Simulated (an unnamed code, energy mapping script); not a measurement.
## TlCoF3 in a distorted perovskite structure: J from the energies of magnetic orders (octahedra turned by 12°)

How strongly do the moments of TlCoF3 in a distorted perovskite structure couple under PBEsol+U (3.32 eV)? The plan is to run several orders and fit a Heisenberg model.

Method: PBEsol with U = 3.32 eV on Co d, ortho-atomic projectors; plane waves, U on orthogonalised atomic orbitals unless named otherwise, collinear spin, no spin–orbit coupling, in the unnamed code.

This is a report of a sequence of runs, with most program output left out.

In doubt: warnings of the run leave room for a lower electronic state (step 2), so energies may not be the lowest and differences between runs may mislead.

### Step 1. Starting point

The structure is tetragonal, space group P4/mbm (No. 127). The conventional cell has a = 5.710 Å, b = 5.710 Å, c = 4.128 Å, α = 90.00°, β = 90.00°, γ = 90.00°. Nearest to Tl lie 4 F at 2.60 Å. Nearest to Co lie 6 F at 2.06 Å. F has 2 Co at 2.06 Å nearest. Nearest to F lie 2 Co at 2.06 Å and 2 Tl at 2.60 Å. perovskite prototype, lattice guessed from radii. Farther neighbours and most contacts between anions are not listed.

This cell was built for the study (perovskite prototype, lattice guessed from radii), not taken from an experiment; the compound need not form in this structure.

The parent cell was relaxed beforehand in the unnamed code under PBEsol with U = 3.15 eV on Co d, ortho-atomic projectors, from parallel moments.

This cell differs from the relaxed one by: octahedra turned by 12°. The bonds from the magnetic cation to the anions keep their length, so the cell shrinks in the plane.

A Hubbard U penalises fractional filling of the shell. It raises the cost of virtual hops to the neighbours, so couplings that rest on such hops usually weaken.

### Step 2. A run to fix the orbital filling

A corrected shell can settle in several orbital fillings. One parallel run, with an occupation width a fifth wider than the orders use, therefore is to supply the occupation matrices. All orders start from them.

Input file input.yaml:

```yaml
crystal:
  lattice:
    - [4.0373130487, 4.0373130487, 0.0]
    - [-4.0373130487, 4.0373130487, 0.0]
    - [0.0, 0.0, 4.1275090238]
  atoms:
    - { symbol: Tl, position: [0.0, 0.5, 0.5] }
    - { symbol: Tl, position: [0.5, 0.0, 0.5] }
    - { symbol: Co, position: [0.0, 0.0, 0.0], spin: 3.0 }
    - { symbol: Co, position: [0.5, 0.5, 0.0], spin: 3.0 }
    - { symbol: F, position: [0.0, 0.0, 0.5] }
    - { symbol: F, position: [0.5, 0.5, 0.5] }
    - { symbol: F, position: [0.30313914, 0.19686086, 0.0] }
    - { symbol: F, position: [0.69686086, 0.80313914, 0.0] }
    - { symbol: F, position: [0.19686086, 0.69686086, 0.0] }
    - { symbol: F, position: [0.80313914, 0.30313914, 0.0] }
magnetization:
  spin_polarized: true
kpoints:
  mp_grid: { grid: [5, 5, 6] }
hamiltonian:
  xc: pbesol
  hubbard:
    sites: [{ species: Co, l: d, u_eff: 3.32 }]
    projectors: ortho-atomic
scf:
  occupations: { method: fermi_dirac, width: 0.06 }
output:
  eigenvalues: true
```

The run is started by

```bash
$ dft run input.yaml --threads 4 --pin off --max-ram 8192MiB --backend cpu --events-out ev --progress --plain --runs-dir out
```

Wall time 3.9 min (4 threads of Arm Neoverse V2, shared host); peak memory 3.4 GiB.

This step gave:

```
final state                       : ferromagnetic
electrons in the corrected shells : 7.223, 7.223 e
largest moment                    : 2.627 μB
```

### Step 3. Order 1: parallel, cell A of 10 atoms

Each cell gets its own parallel run on the same mesh, so that most of the mesh error cancels in the differences.

This run holds the same structure in another cell (a 5.710 → 4.128 Å, c 4.128 → 5.710 Å).

Input file input.yaml:

```yaml
crystal:
  lattice:
    - [0.0, 0.0, 4.1275090238]
    - [4.0373130487, 4.0373130487, 0.0]
    - [-4.0373130487, 4.0373130487, 0.0]
  atoms:
    - { symbol: Tl, position: [0.5, 0.0, 0.5] }
    - { symbol: Tl, position: [0.5, 0.5, 0.0] }
    - { symbol: Co, position: [0.0, 0.0, 0.0], spin: 3.0 }
    - { symbol: Co, position: [0.0, 0.5, 0.5], spin: 3.0 }
    - { symbol: F, position: [0.5, 0.0, 0.0] }
    - { symbol: F, position: [0.5, 0.5, 0.5] }
    - { symbol: F, position: [0.0, 0.30313914, 0.19686086] }
    - { symbol: F, position: [0.0, 0.69686086, 0.80313914] }
    - { symbol: F, position: [0.0, 0.19686086, 0.69686086] }
    - { symbol: F, position: [0.0, 0.80313914, 0.30313914] }
magnetization:
  spin_polarized: true
kpoints:
  mp_grid: { grid: [6, 5, 5] }
hamiltonian:
  xc: pbesol
  hubbard:
    sites:
      - { species: Co, l: d, u_eff: 3.32 }
      - { site: 2, l: d, u_eff: 3.32, starting_ns: [{ spin: up, occupation_matrix: co3_major }, { spin: down, occupation_matrix: co3_minor }] }
      - { site: 3, l: d, u_eff: 3.32, starting_ns: [{ spin: up, occupation_matrix: co4_major }, { spin: down, occupation_matrix: co4_minor }] }
    projectors: ortho-atomic
    occupation_matrices:
      co3_major:
        matrix:
          - [0.997, 0.0, 0.0, 0.0, 0.0]
          - [0.0, 0.999, 0.0, 0.0, 0.0]
          - [0.0, 0.0, 0.999, 0.0, 0.0]
          - [0.0, 0.0, 0.0, 0.997, 0.001]
          - [0.0, 0.0, 0.0, 0.001, 0.998]
      co3_minor:
        matrix:
          - [0.141, -0.058, 0.087, 0.057, 0.146]
          - [-0.058, 0.753, 0.301, -0.219, -0.172]
          - [0.087, 0.301, 0.527, 0.035, 0.358]
          - [0.057, -0.219, 0.035, 0.21, 0.183]
          - [0.146, -0.172, 0.358, 0.183, 0.601]
      co4_major:
        matrix:
          - [0.997, 0.0, 0.0, 0.0, 0.0]
          - [0.0, 0.999, 0.0, 0.0, 0.0]
          - [0.0, 0.0, 0.999, 0.0, 0.0]
          - [0.0, 0.0, 0.0, 0.997, -0.001]
          - [0.0, 0.0, 0.0, -0.001, 0.998]
      co4_minor:
        matrix:
          - [0.141, -0.087, 0.058, -0.057, 0.146]
          - [-0.087, 0.527, 0.301, 0.035, -0.358]
          - [0.058, 0.301, 0.753, -0.219, 0.172]
          - [-0.057, 0.035, -0.219, 0.21, -0.183]
          - [0.146, -0.358, 0.172, -0.183, 0.601]
scf:
  occupations: { method: fermi_dirac, width: 0.05 }
output:
  eigenvalues: true
```

The job ended after 24 s (4 threads; peak memory 1 GiB; 91 s of CPU time).

Spin moment in the sphere by atom:

```tsv
atom	spin moment in the sphere (μB)
Tl1	0.00
Tl2	0.00
Co3	2.63
Co4	2.63
F5	0.06
F6	0.06
F7	0.06
F8	0.06
F9	0.06
F10	0.06
```

The run ends ferromagnetic.

### Step 4. Run 2 (compensated +−; cell A, 10 atoms)

This order reverses 4 of the 4 neighbours at 4.04 Å, counted for an average magnetic atom.

Changes to input.yaml since step 3:

```diff
@@ -9,3 +9,3 @@
     - { symbol: Co, position: [0.0, 0.0, 0.0], spin: 3.0 }
-    - { symbol: Co, position: [0.0, 0.5, 0.5], spin: 3.0 }
+    - { symbol: Co, position: [0.0, 0.5, 0.5], spin: -3.0 }
     - { symbol: F, position: [0.5, 0.0, 0.0] }
@@ -26,3 +26,3 @@
       - { site: 2, l: d, u_eff: 3.32, starting_ns: [{ spin: up, occupation_matrix: co3_major }, { spin: down, occupation_matrix: co3_minor }] }
-      - { site: 3, l: d, u_eff: 3.32, starting_ns: [{ spin: up, occupation_matrix: co4_major }, { spin: down, occupation_matrix: co4_minor }] }
+      - { site: 3, l: d, u_eff: 3.32, starting_ns: [{ spin: up, occupation_matrix: co4_minor }, { spin: down, occupation_matrix: co4_major }] }
     projectors: ortho-atomic
```

It took 49 s on 4 threads; peak memory 1.3 GiB; 3.2 min of CPU time.

Spin moment in the sphere by atom:

```tsv
atom	spin moment in the sphere (μB)
Tl1	0.00
Tl2	0.00
Co3	2.61
Co4	-2.61
F5	0.05
F6	-0.05
F7	0.00
F8	0.00
F9	0.00
F10	0.00
```

The run ends antiferromagnetic, 31.87 meV a magnetic atom below the parallel order of its cell.

### Step 5. Mapping onto a Heisenberg model

Each energy difference is a sum of couplings weighted by the pairs that the order reverses. A few near shells are fitted to the differences by least squares. Energies are those extrapolated to zero occupation width, not the free energies F.

The orders side by side; each is measured from the parallel order in the same cell and on the same mesh:

```tsv
order	atoms	energy (meV a magnetic atom)	moments (μB)	moments kept as typed	opposed neighbours at 4.04 Å
parallel	10	0.00	2.63	yes	0
compensated +−	10	-31.87	2.61	yes	4
```

Couplings from the energies, with E = −Σ J e·e over ordered pairs:

```tsv
pair	distance (Å)	neighbours	J (meV)
Co–Co	4.04	4	-3.98
```

Limits of this fit: the pairs at 4.13 Å are left out of the fit, though near enough to matter; one energy difference fixes this value, which holds the part of every shell that the order reverses.

### Step 6. Against the first cell

The first set of orders, under PBEsol+U (3.32 eV), octahedra turned by 0°, took 3.8 min of CPU time summed over its finished orders (seed run apart), these 4.7 min.

```tsv
quantity	this set	first set
J at 4.04 Å (4.13 Å in the first set), meV	-3.98	-4.72
```

The coupling that led in the first set goes from -4.72 to -3.98 meV.

### Step 7. What came out

| Item | Value |
| --- | --- |
| lowest order tried | compensated +− |
| largest fitted value, Co–Co at 4.04 Å | -3.98 meV |

**Reading.** Of the orders tried, TlCoF3 in a distorted perovskite structure (octahedra turned by 12°) prefers the order “compensated +−” under PBEsol+U (3.32 eV), with 4 of 4 neighbours at 4.04 Å opposed. How the layers stack magnetically is not fixed by these couplings. Orders that were not tried, spirals among them, may lie lower. The one fitted coupling is the Co–Co pair at 4.04 Å, antiferromagnetic at -4.0 meV, across a ligand at about 156°. It also takes up the part of reversed shells that are not fitted, so neither its size nor its rank as a single path is established. The orders also reverse pairs at 5.77 Å, which are not fitted, so the fitted values hold their part too. No fitted order reverses the pairs at 5.71, 7.05 and 8.07 Å, so their coupling is unknown and is set to zero in the model. 1 energy difference fixes 1 coupling with none to spare, so the fit tests nothing. In the fitted orders moments change by up to 0.77 % against the parallel run of the same cell, so their size stays put. The pairs at 4.13 Å are nearer than the strongest fitted shell or at most 15 % farther, and these orders do not fix their coupling, so no ordering temperature is given. The program narrowed the symmetry for the carried occupation matrices. Where that marks an ordered orbital filling, bonds of one length need not share one coupling; each fitted J is a mean over the bonds that the orders reverse. The cell was built from a prototype and relaxed before the change was imposed without further relaxation; a distortion that needs a larger cell, or another structure that the compound may prefer, is not captured.

[Logs and program files are shortened in this print: banners, set-up blocks, solver, clock and traceback lines can be left out without a mark of their own.]

[Logs are printed without paths, hosts, clocks, repeated set-up lines and the standing remarks that a program may print on its own settings, such as how far it seeks lower states.]

[Hosts, paths, dates, database ids (printed as entryN), source tags and the programs' standing remarks are cut or masked in the printed files.]

[Where a cell is said to come from a database of computed structures, the database is the Materials Project.]
